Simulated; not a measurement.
**3-layer puckered SnS (AB) in a perpendicular field**

Aim: how the 3-layer puckered SnS (AB) screens a field along its normal, and what the field does to its bands. A positive field points along +c.

Main program and level: unnamed code; plane-wave DFT, PBE-D3(BJ), built-in PAW.

## (1) The starting structure

The cell holds 12 atoms: 6 Sn and 6 S. Cell: a = 4.300 Å, b = 4.080 Å, c = 58.813 Å, α = 90.0°, β = 90.0°, γ = 90.0°. Regions: layer 1: puckered SnS, 4 atoms (2 Sn and 2 S); layer 2: puckered SnS, 4 atoms (2 Sn and 2 S); layer 3: puckered SnS, 4 atoms (2 Sn and 2 S). Vacuum lies along c.

Structure file:

```cif
data_structure
_symmetry_space_group_name_H-M 'P 1'
_symmetry_Int_Tables_number 1
_cell_length_a 4.3000
_cell_length_b 4.0800
_cell_length_c 58.8128
_cell_angle_alpha 90.000
_cell_angle_beta 90.000
_cell_angle_gamma 90.000
_cell_volume 1031.81
loop_
_atom_site_label
_atom_site_type_symbol
_atom_site_fract_x
_atom_site_fract_y
_atom_site_fract_z
_atom_site_occupancy
Sn1 Sn 0.06000 0.00000 0.38172 1
S2 S 0.44000 0.50000 0.38342 1
S3 S 0.94000 0.00000 0.42487 1
Sn4 Sn 0.56000 0.50000 0.42657 1
Sn5 Sn 0.06000 0.50000 0.47758 1
S6 S 0.44000 0.00000 0.47928 1
S7 S 0.94000 0.50000 0.52072 1
Sn8 Sn 0.56000 0.00000 0.52242 1
Sn9 Sn 0.06000 0.00000 0.57343 1
S10 S 0.44000 0.50000 0.57513 1
S11 S 0.94000 0.00000 0.61658 1
Sn12 Sn 0.56000 0.50000 0.61828 1
```

## (2) Relaxing the slab

The starting cell is a guess, so the in-plane lattice and the atoms are relaxed first, with the slab cut off from its images along the normal.

Input file input.yaml:

```yaml
crystal:
  lattice:
    - [4.3, 0.0, 0.0]
    - [0.0, 4.08, 0.0]
    - [0.0, 0.0, 58.8128000009]
  atoms:
    - { symbol: Sn, position: [0.06, 0.0, 0.3817196257] }
    - { symbol: S, position: [0.44, 0.5, 0.3834199358] }
    - { symbol: S, position: [0.94, 0.0, 0.4248666957] }
    - { symbol: Sn, position: [0.56, 0.5, 0.4265670058] }
    - { symbol: Sn, position: [0.06, 0.5, 0.4775763099] }
    - { symbol: S, position: [0.44, 0.0, 0.4792766201] }
    - { symbol: S, position: [0.94, 0.5, 0.5207233799] }
    - { symbol: Sn, position: [0.56, 0.0, 0.5224236901] }
    - { symbol: Sn, position: [0.06, 0.0, 0.5734329942] }
    - { symbol: S, position: [0.44, 0.5, 0.5751333043] }
    - { symbol: S, position: [0.94, 0.0, 0.6165800642] }
    - { symbol: Sn, position: [0.56, 0.5, 0.6182803743] }
  periodic: [true, true, false]
kpoints:
  mp_grid: { grid: [8, 8, 1] }
hamiltonian:
  xc: pbe
  dispersion: d3bj
scf:
  occupations: { method: fermi_dirac, width: 0.05 }
  convergence: { dr2_threshold: 1.0e-09 }
relax:
  f_tol: 0.004
  max_steps: 90
  cell: {}
output:
  write_potential: true
  write_density: true
  volumetric_format: npy
```

Launch:

```
$ dft run input.yaml --threads 4 --pin off --max-ram 6144MiB --backend cpu --events-out ev --progress --plain --runs-dir out
```

Numbers of over 12 decimals in the logs are rounded to 6 here.

The program printed:

```text
Warning: relax.cell: scf.convergence.dr2_threshold = 1e-9 eV is looser than the 2.09855513149e-10 eV advised for a relaxation that steers and ends on the stress (1e-10 eV for each atom of the cell: 12, times the square of relax.cell.stress_2d_tol = 0.05 N/m over 23.9 Å (the atoms' height at the walk's start and 5 Å past either face), 2.091e-2 GPa, over a crystal's default 0.05). What an SCF threshold leaves in a stress goes as its square root, and in the free energy as the threshold itself, and one threshold admits the most on a small cell: [figures from the program's tests cut] Set scf.convergence.dr2_threshold to 2.09855513149e-10 eV or tighter. [rest of the remark cut]
Engine: dft, x86_64-unknown-linux-gnu
Pseudopotentials: kind: paw
Pseudopotential: Sn, paw, valence charge 14, recommended cutoff 420 eV (normal), Sn.paw
Pseudopotential: S, paw, valence charge 6, recommended cutoff 420 eV (normal), S.paw
Functional definition: PBE
  parameter kappa = 0.804
  parameter beta = 0.066725
  exchange = pbe_x(kappa = kappa, mu = beta*pi^2/3)
  correlation = pbe_c(beta = beta)
Crystal: 12 atoms, lattice volume = 1031.812 Å³
Basis set: ecut = 420 eV, 20115 PW (Γ), exchange–correlation on 60×60×800 points (8 copies of the dense FFT grid, shifted against one another)
Bands: 72, of which v1, the nominal top of the filled ones, is band 60 counted from 1 (59 counted from 0)
Symmetry: 4 space group operations
Space group: Pmn21 (ITA 31), of the structure as read, at distance tolerance 1.0e-4 Å
k-points: 25 of 64 (time reversal used)
Non-local potential: Sn, projectors of the file, l = 0: 2, l = 1: 2, l = 2: 2, l = 3: 2
Non-local potential: S, projectors of the file, l = 0: 2, l = 1: 2, l = 2: 2
PAW form: soft (Blöchl's): semilocal exchange-correlation on the pseudo side does not see the compensation charge
PAW one-centre angular grid: Sn, 590 points (default); XC on 64 Gauss nodes
PAW one-centre angular grid: S, 110 points (default); XC on 64 Gauss nodes
Initial density: superposition of atomic densities (neutral atoms: chi_scale 0, normalization atom), corrected by the library's trained network
Initial wavefunctions: pseudopotential atomic-orbital guess
Functional: x = pbe(κ = 0.804, μ = 0.219515), c = pbe(β = 0.066725)
SCF iter   1: F=—  HF=-41565.905344 eV  |F-HF|=—  |Δ(HF+E_count)|=         —  Δρ=1.06e-3  dr2=3.96e-2  ethr=1.77e-3  ⟨swp⟩=11.9  Hψ=10496  notcnv=0  defer=9
preconditioner: auto → Resta (q_TF=auto, 1.906 Å⁻¹)  ε∞=1.6  [insulator: Δε(μ)=1.297 eV  Ē_g=16.266 eV  σ=0.050 eV  W_gap=1.00  n_scr=122 (ndim 8)  ℏωp=12.7 eV  f_vac=0.694  D(μ)=0.00/eV (n_scr^D=0)  ε∞_Penn≈1.6  vacuum switching on, ρ_ref=1.9e-2 e/Å³]
SCF iter   2: F=—  HF=-41565.908547 eV  |F-HF|=—  |Δ(HF+E_count)|=   3.20e-3  Δρ=8.34e-4  dr2=9.15e-2  ethr=3.30e-5  ⟨swp⟩=4.6  Hψ=4994  notcnv=0  defer=107
SCF iter   3: F=—  HF=-41565.900274 eV  |F-HF|=—  |Δ(HF+E_count)|=   8.27e-3  Δρ=4.13e-4  dr2=1.12e-2  ethr=3.30e-5  ⟨swp⟩=2.8  Hψ=2548  notcnv=0  defer=105
SCF iter   4: F=—  HF=-41565.899602 eV  |F-HF|=—  |Δ(HF+E_count)|=   6.71e-4  Δρ=1.77e-4  dr2=4.28e-4  ethr=9.32e-6  ⟨swp⟩=2.5  Hψ=2227  notcnv=0  defer=101
SCF iter   5: F=—  HF=-41565.899810 eV  |F-HF|=—  |Δ(HF+E_count)|=   2.07e-4  Δρ=4.83e-5  dr2=2.89e-5  ethr=3.57e-7  ⟨swp⟩=3.8  Hψ=4063  notcnv=0  defer=101
SCF iter   6: F=—  HF=-41565.900099 eV  |F-HF|=—  |Δ(HF+E_count)|=   2.89e-4  Δρ=1.70e-5  dr2=4.09e-6  ethr=2.41e-8  ⟨swp⟩=3.6  Hψ=3799  notcnv=0  defer=98
SCF iter   7: F=—  HF=-41565.900057 eV  |F-HF|=—  |Δ(HF+E_count)|=   4.17e-5  Δρ=7.23e-6  dr2=1.46e-6  ethr=3.41e-9  ⟨swp⟩=3.1  Hψ=3715  notcnv=0  defer=98
SCF iter   8: F=—  HF=-41565.900057 eV  |F-HF|=—  |Δ(HF+E_count)|=   3.63e-8  Δρ=2.49e-6  dr2=5.69e-8  ethr=1.22e-9  ⟨swp⟩=3.1  Hψ=2979  notcnv=0  defer=98
SCF iter   9: F=—  HF=-41565.900057 eV  |F-HF|=—  |Δ(HF+E_count)|=   6.42e-8  Δρ=8.52e-7  dr2=8.41e-9  ethr=4.74e-11  ⟨swp⟩=3.1  Hψ=3818  notcnv=0  defer=98
SCF iter  10: F=-41565.900057 eV  HF=-41565.900057 eV  |F-HF|=2.95e-9  |Δ(HF+E_count)|=   9.64e-9  Δρ=2.31e-7  dr2=4.20e-10  ethr=1.00e-12  ⟨swp⟩=9.6  Hψ=15412  notcnv=0
SCF 1 converged in 10 iterations: F = -41565.900057 eV  dr2 = 4.20e-10
  greatest PAW one-centre occupation: 0.992 electrons in one spin orbital (limit 2), on the Sn atom at site 8 (counted from 0), in its partial waves of l = 2
relax step   1: F+E_penalty+E_count = -41565.90005738 eV  Δ(F+E_penalty+E_count) = +0.000e0 eV  max|allowed force component| = 6.659e-1 eV/Å  Δτ_max = 0.0000 Å  P = +3.977 N/m  Ω = 1031.812 Å³  fix = [c, alpha, beta]  reactions: c +0.000 N/m  (10 SCF iters, accepted)
Crystal: 12 atoms, lattice volume = 1027.341 Å³
Basis set: ecut = 420 eV, 20063 PW (Γ), exchange–correlation on 60×60×800 points (8 copies of the dense FFT grid, shifted against one another)
Initial density: handed on by an earlier stage of this run
Initial wavefunctions: those handed on with the density
iter 1 solved again at ethr=2.64e-4 eV; its pass at ethr=3.10e-3 eV (dr2=3.17e-1 eV) is discarded
SCF iter   1: F=—  HF=-41566.436580 eV  |F-HF|=—  |Δ(HF+E_count)|=         —  Δρ=4.46e-3  dr2=3.17e-1  ethr=2.64e-4  ⟨swp⟩=3.8  Hψ=12754  notcnv=0  defer=1
preconditioner: auto → Resta (q_TF=auto, 1.908 Å⁻¹)  ε∞=1.6  [insulator: Δε(μ)=1.313 eV  Ē_g=16.013 eV  σ=0.050 eV  W_gap=1.00  n_scr=122 (ndim 8)  ℏωp=12.7 eV  f_vac=0.692  D(μ)=0.00/eV (n_scr^D=0)  ε∞_Penn≈1.6  vacuum switching on, ρ_ref=1.9e-2 e/Å³]
SCF iter   2: F=—  HF=-41566.368175 eV  |F-HF|=—  |Δ(HF+E_count)|=   6.84e-2  Δρ=2.53e-3  dr2=5.93e-2  ethr=2.64e-4  ⟨swp⟩=4.7  Hψ=4217  notcnv=0  defer=3
SCF iter   3: F=—  HF=-41566.364990 eV  |F-HF|=—  |Δ(HF+E_count)|=   3.18e-3  Δρ=1.14e-3  dr2=4.44e-2  ethr=4.94e-5  ⟨swp⟩=4.4  Hψ=3984  notcnv=0  defer=9
SCF iter   4: F=—  HF=-41566.370828 eV  |F-HF|=—  |Δ(HF+E_count)|=   5.84e-3  Δρ=7.62e-4  dr2=9.69e-2  ethr=3.70e-5  ⟨swp⟩=4.2  Hψ=2950  notcnv=0  defer=37
SCF iter   5: F=—  HF=-41566.362391 eV  |F-HF|=—  |Δ(HF+E_count)|=   8.44e-3  Δρ=3.29e-4  dr2=1.35e-2  ethr=3.70e-5  ⟨swp⟩=2.0  Hψ=2214  notcnv=0  defer=42
SCF iter   6: F=—  HF=-41566.361276 eV  |F-HF|=—  |Δ(HF+E_count)|=   1.12e-3  Δρ=8.94e-5  dr2=4.73e-4  ethr=1.13e-5  ⟨swp⟩=2.6  Hψ=2223  notcnv=0  defer=40
SCF iter   7: F=—  HF=-41566.361290 eV  |F-HF|=—  |Δ(HF+E_count)|=   1.40e-5  Δρ=4.68e-5  dr2=2.64e-5  ethr=3.94e-7  ⟨swp⟩=3.2  Hψ=3643  notcnv=0  defer=42
SCF iter   8: F=—  HF=-41566.361428 eV  |F-HF|=—  |Δ(HF+E_count)|=   1.39e-4  Δρ=1.89e-5  dr2=2.99e-6  ethr=2.20e-8  ⟨swp⟩=3.0  Hψ=3440  notcnv=0  defer=40
[...]
relax step   5: F+E_penalty+E_count = -41566.42522524 eV  Δ(F+E_penalty+E_count) = -1.539e-2 eV  max|allowed force component| = 4.305e-2 eV/Å  Δτ_max = 0.0699 Å  P = +0.025 N/m  Ω = 990.431 Å³  energy of the carried Pulay correction = +2.451e-3 eV  fix = [c, alpha, beta]  reactions: c +0.000 N/m  (10 SCF iters, accepted)
[...]
relax step   6: F+E_penalty+E_count = -41566.42606613 eV  Δ(F+E_penalty+E_count) = -8.409e-4 eV  max|allowed force component| = 1.143e-2 eV/Å  Δτ_max = 0.0248 Å  P = +0.277 N/m  Ω = 985.928 Å³  energy of the carried Pulay correction = +2.724e-3 eV  fix = [c, alpha, beta]  reactions: c +0.000 N/m  (9 SCF iters, accepted)
[...]
relax step   7: F+E_penalty+E_count = -41566.42650019 eV  Δ(F+E_penalty+E_count) = -4.341e-4 eV  max|allowed force component| = 3.948e-3 eV/Å  Δτ_max = 0.0059 Å  P = +0.012 N/m  Ω = 989.412 Å³  energy of the carried Pulay correction = +2.513e-3 eV  fix = [c, alpha, beta]  reactions: c +0.000 N/m  (9 SCF iters, accepted)
[...]
relax step   8: F+E_penalty+E_count = -41566.42648677 eV  Δ(F+E_penalty+E_count) = +1.342e-5 eV  max|allowed force component| = 2.583e-3 eV/Å  Δτ_max = 0.0043 Å  P = +0.015 N/m  Ω = 989.740 Å³  energy of the carried Pulay correction = +2.493e-3 eV  fix = [c, alpha, beta]  reactions: c +0.000 N/m  (8 SCF iters, accepted)
Basis set: ecut = 420 eV, 19309 PW (Γ), exchange–correlation on 60×54×800 points (8 copies of the dense FFT grid, shifted against one another)
Initial wavefunctions: pseudopotential atomic-orbital guess (no wavefunctions were taken with the density)
iter 1 solved again at ethr=7.53e-7 eV; its pass at ethr=3.10e-3 eV (dr2=9.04e-4 eV) is discarded
SCF iter   1: F=—  HF=-41566.424085 eV  |F-HF|=—  |Δ(HF+E_count)|=         —  Δρ=2.03e-5  dr2=5.70e-7  ethr=7.53e-7  ⟨swp⟩=5.8  Hψ=17472  notcnv=0
eigensolver tolerance schedule: the retry pair's looser diagonalisation over-reported the residual by 1584.39 of it (diagonalisation noise at 0.63 of the residual, at the tolerance the schedule requests for it); recorded, not acted on — ethr = c·dr2/N_el stays at c = 1.0e-1
SCF iter   2: F=—  HF=-41566.424446 eV  |F-HF|=—  |Δ(HF+E_count)|=   3.61e-4  Δρ=1.02e-5  dr2=1.43e-7  ethr=4.75e-10  ⟨swp⟩=4.8  Hψ=5716  notcnv=0
SCF iter   3: F=—  HF=-41566.424447 eV  |F-HF|=—  |Δ(HF+E_count)|=   5.11e-7  Δρ=1.46e-6  dr2=1.45e-8  ethr=1.20e-10  ⟨swp⟩=2.8  Hψ=3575  notcnv=0
SCF iter   4: F=—  HF=-41566.424447 eV  |F-HF|=—  |Δ(HF+E_count)|=   7.75e-9  Δρ=4.92e-7  dr2=1.41e-8  ethr=1.20e-11  ⟨swp⟩=3.4  Hψ=3991  notcnv=0
SCF iter   5: F=—  HF=-41566.424447 eV  |F-HF|=—  |Δ(HF+E_count)|=  7.28e-11  Δρ=2.80e-7  dr2=1.13e-8  ethr=1.17e-11  ⟨swp⟩=2.3  Hψ=2190  notcnv=0
SCF iter   6: F=—  HF=-41566.424447 eV  |F-HF|=—  |Δ(HF+E_count)|=  9.60e-10  Δρ=1.45e-7  dr2=2.25e-9  ethr=9.46e-12  ⟨swp⟩=1.6  Hψ=1910  notcnv=0
SCF iter   7: F=-41566.424447 eV  HF=-41566.424447 eV  |F-HF|=1.75e-10  |Δ(HF+E_count)|=  6.84e-10  Δρ=4.70e-8  dr2=7.58e-11  ethr=1.00e-12  ⟨swp⟩=16.8  Hψ=13676  notcnv=0
SCF 9 converged in 7 iterations: F = -41566.424447 eV  dr2 = 7.58e-11
relax step   9: F+E_penalty+E_count = -41566.42444662 eV  Δ(F+E_penalty+E_count) = +2.040e-3 eV  max|allowed force component| = 2.821e-3 eV/Å  Δτ_max = 0.0000 Å  P = +0.004 N/m  Ω = 989.740 Å³  fix = [c, alpha, beta]  reactions: c +0.000 N/m  stress off target by 4.14e-3 N/m on what of the cell is left free  SCF on the basis re-selected at this cell (its energy is not comparable with the rows above)  (7 SCF iters)
basis re-selected at this cell: Δ(F+E_penalty+E_count) = +2.040e-3 eV, ΔP = -0.011 N/m vs the last step (what re-selecting the basis moved, of the pressure what is left beyond the Pulay correction that the steps carried, after the strain that the cell walked since its last selection, with what the two solves' SCF thresholds leave and, on support functions, any second-order correction that the steps lacked; it is no measure of the basis error at this ecutwfc). The dense FFT grid was sized anew with the basis: this SCF ran on 30×27×400 points, the steps before it on 30×30×400, so part of this shift can come from that change (see relax.cell in the input reference). [rest of the remark cut]
SCF converged after 7 iterations
Free energy (F): -41566.424447 eV
Harris-Foulkes:  -41566.424447 eV  (|F-HF|=1.75e-10)
Internal energy: -41566.424444 eV  (E = F + TS)
E sigma→0 (E₀):  -41566.424445 eV
Entropy (-TS):   -0.000003 eV (-0.000 meV/atom)
Fermi energy:    -3.927134 eV
--- Per-component energies (eV) ---
  E_band       = -2115.388572
  E_kinetic    = 1752.364178
  E_local      = -713457.729230  (includes V_loc(G=0)·N_el)
  E_nonlocal   = -24.697839
  E_hartree    = 356426.120809
  E_xc         = -2881.822131
  E_vxc        = -1103.564492  (∫ρ·V_xc dr)
  E_paw        = -28403.118707  (= ΣΔE_a)
  E_vpaw       = -2134.005736  (= ΣTr[D̂ρ^β])
  E_aug_tail   = 0.000007  (compensation charges beyond the density's cutoff)
  E_ewald      = 345026.108703
  E_disp       = -3.650234  (pairwise vdW)
  E_smearing   = -0.000003  (= −TS)
  E_closure    = 0.000000  (closes the sum)
  Σ components = -41566.424447   (vs F -41566.424447, Δ=0.00e0)
--- Forces (eV/Å), atoms counted from 1 ---
  atom   1  Sn    -0.00197922     0.00000000    -0.00282132
  atom   2  S     -0.00002552     0.00000000     0.00176181
  atom   3  S      0.00256985    -0.00000000     0.00110019
  atom   4  Sn     0.00016894    -0.00000000    -0.00067813
  atom   5  Sn    -0.00099137    -0.00000000     0.00169244
  atom   6  S      0.00025720     0.00000000    -0.00143988
  atom   7  S      0.00025720     0.00000000     0.00143988
  atom   8  Sn    -0.00099137    -0.00000000    -0.00169244
  atom   9  Sn     0.00016894    -0.00000000     0.00067813
  atom  10  S      0.00256985    -0.00000000    -0.00110019
  atom  11  S     -0.00002552     0.00000000    -0.00176181
  atom  12  Sn    -0.00197922     0.00000000     0.00282132
  max |Σ_I F_I| component: 2.69e-7 eV/Å
--- 2D stress c σ (N/m, compression-positive) ---
        0.004145       0.000000       0.000000
        0.000000       0.003979       0.000000
        0.000000       0.000000       0.000000
  P = ½ c Tr σ = 0.0041 N/m
--- Band table (eV; the first three rows and the last of 25) ---
  k-point 0: bands = [... 56 lower, -6.3140, -4.9394, -4.7854, -4.7746, -3.4348, -2.4318, -1.3428, -1.2743, ... 8 higher]
  k-point 1: bands = [... 56 lower, -5.8545, -4.9901, -4.8892, -4.8418, -3.3042, -2.3464, -1.3412, -1.3314, ... 8 higher]
  k-point 2: bands = [... 56 lower, -5.3323, -5.2183, -5.0570, -4.9813, -2.8867, -2.5146, -2.1164, -2.1144, ... 8 higher]
  k-point 24: bands = [... 56 lower, -6.2185, -6.2185, -6.1170, -6.1170, -1.5996, -1.5996, -1.4307, -1.4307, ... 8 higher]
  the weakly bound empty levels are not read free of the cell's end (no_gap_told)
--- Relaxed structure (8 steps of the walk, 8 accepted, 1 SCFs on fresh bases) ---
  F+E_penalty+E_count = -41566.42444662 eV   max|allowed force component| = 2.821e-3 eV/Å   (the final SCF, on the basis selected at the relaxed cell)
  cell:  # Å, volume = 989.7398 Å³
    - [4.168109, 0.0, 0.0]
    - [0.0, 4.037477, 0.0]
    - [0.0, 0.0, 58.8128000009]
  atoms:
    - { symbol: Sn, position: [0.026584, 0, 0.379384] }
    - { symbol: S, position: [0.466725, 0.5, 0.384756] }
    - { symbol: S, position: [0.967388, 0, 0.423293] }
    - { symbol: Sn, position: [0.533304, 0.5, 0.428735] }
    - { symbol: Sn, position: [0.037169, 0.5, 0.475267] }
    - { symbol: S, position: [0.468830, 0, 0.480592] }
    - { symbol: S, position: [0.968830, 0.5, 0.519408] }
    - { symbol: Sn, position: [0.537169, 0, 0.524733] }
    - { symbol: Sn, position: [0.033304, 0, 0.571265] }
    - { symbol: S, position: [0.467388, 0.5, 0.576707] }
    - { symbol: S, position: [0.966725, 0, 0.615244] }
    - { symbol: Sn, position: [0.526584, 0.5, 0.620616] }
```

The job ended after 4.3 min (4 threads of Intel Xeon Platinum 8559C (Emerald Rapids), shared host; peak memory 2.6 GiB).

The steps of the relaxation:

```csv
step,energy less that of the first step (eV),largest force component (eV/Å),volume (Å³)
1,0.0000,0.6659,1031.81
2,-0.4613,0.2613,1027.34
3,-0.5070,0.0742,1011.62
4,-0.5098,0.0856,996.39
5,-0.5252,0.0431,990.43
6,-0.5260,0.0114,985.93
7,-0.5264,0.0039,989.41
8,-0.5264,0.0026,989.74
9*,-0.5244,0.0028,989.74
```

Relaxation steps marked * repeat the geometry before them on a plane-wave basis chosen anew for their cell, so energy and pressure can jump there.

Forces are held to the 4 operations that the run works with; a distortion that breaks them can't arise in this run.

```csv
cell as run,before,after,change
a (Å),4.300,4.168,-3.1 %
b (Å),4.080,4.037,-1.0 %
```

The atoms that moved most (Å, along periodic axes as changes of fractional coordinates times the final cell, across vacuum about the mean position):

```csv
atom,dx,dy,dz,length
Sn1,-0.139,0.000,-0.137,0.196
Sn12,-0.139,0.000,0.137,0.196
Sn4,-0.111,0.000,0.127,0.169
Sn9,-0.111,0.000,-0.127,0.169
Sn5,-0.095,0.000,-0.136,0.166
Sn8,-0.095,0.000,0.136,0.166
S10,0.114,0.000,0.093,0.147
S3,0.114,0.000,-0.093,0.147
```

The lattice constant a goes from 4.300 to 4.168 Å.

[end of part 1 of 3]

[Logs are printed without paths, hosts, clocks, repeated set-up lines and the standing remarks that a program may print on its own settings, such as how far it seeks lower states.]

[Hosts, paths, dates, database ids (printed as entryN), source tags and the programs' standing remarks are cut or masked in the printed files.]

[Maps of the electrostatic potential energy from the program leave out the sawtooth potential of an applied field or a dipole correction, so their vacuum need not be flat; planar profiles and work functions include it.]
